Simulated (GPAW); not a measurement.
Entries from a set of simulations; values are calculated unless marked as measured.

### zinc-blende (ZnSe)₁₋ₓ(BeSe)ₓ at x = 0.75: the Se K absorption edge

The cell holds 16 atoms: 6 Be, 8 Se and 2 Zn. Its edges and angles: a = 7.455 Å, b = 7.455 Å, c = 7.455 Å, α = 60.0°, β = 60.0°, γ = 60.0°. 16-atom zinc-blende cell, 6 of 8 Zn sites taken by Be at random, lattice constants typed for the ends and interpolated (Vegard), atoms relaxed.

| Property | Result |
| --- | --- |
| method | X-ray absorption from dipole matrix elements to empty bands, plane-wave PAW LDA (and 2 further levels or steps) |
| program | GPAW 26.7.0 |
| settings of one run | absorber element Se, edge K, core hole XCH, cutoff 400 eV, 3×3×3 k-mesh, smearing width 0.04 eV, charge keyword -1 e, hole distance 7.455 Å, k mesh spectrum 4×4×4, empty bands 151, core width tabulated 2.33 eV |
| cost | 6 runs, 14 min in all on 4 MPI ranks of Arm Neoverse V1, shared host (the runs of this entry) |
| absorber and edge | Se K, atom 2 of the ground-state input (counted from 1) |
| surroundings | 3 Be at 2.25 Å and 1 Zn at 2.39 Å (distorted tetrahedral) |
| highest intensity below 24 eV | 4.0 eV above the zero, height 1.67 |

The Se K edge of atom 2, with 3 Be at 2.25 Å and 1 Zn at 2.39 Å (distorted tetrahedral), has its highest intensity of the first 24 eV at 4.0 eV above the zero, 1.7 times the mean level of the first 20 eV (Gaussian full width 2.33 eV up to 4 eV, rising linearly to 3.5 eV at 25 eV). The script folds with a Gaussian, whereas the core hole's own line is a Lorentzian, so the onset is too steep and the first peak too high.

[Hosts, paths, dates, database ids (printed as entryN), source tags and the programs' standing remarks are cut or masked in the printed files.]

[Lists of maxima count a maximum above −3 eV only where it reaches 4 % of the highest in the window and stands out from its surroundings by 2 % of it (1.5 % where it reaches 55 %); shoulders and weaker maxima are passed over, and of the rest the first, up to two pre-edge ones and the few strongest are named.]
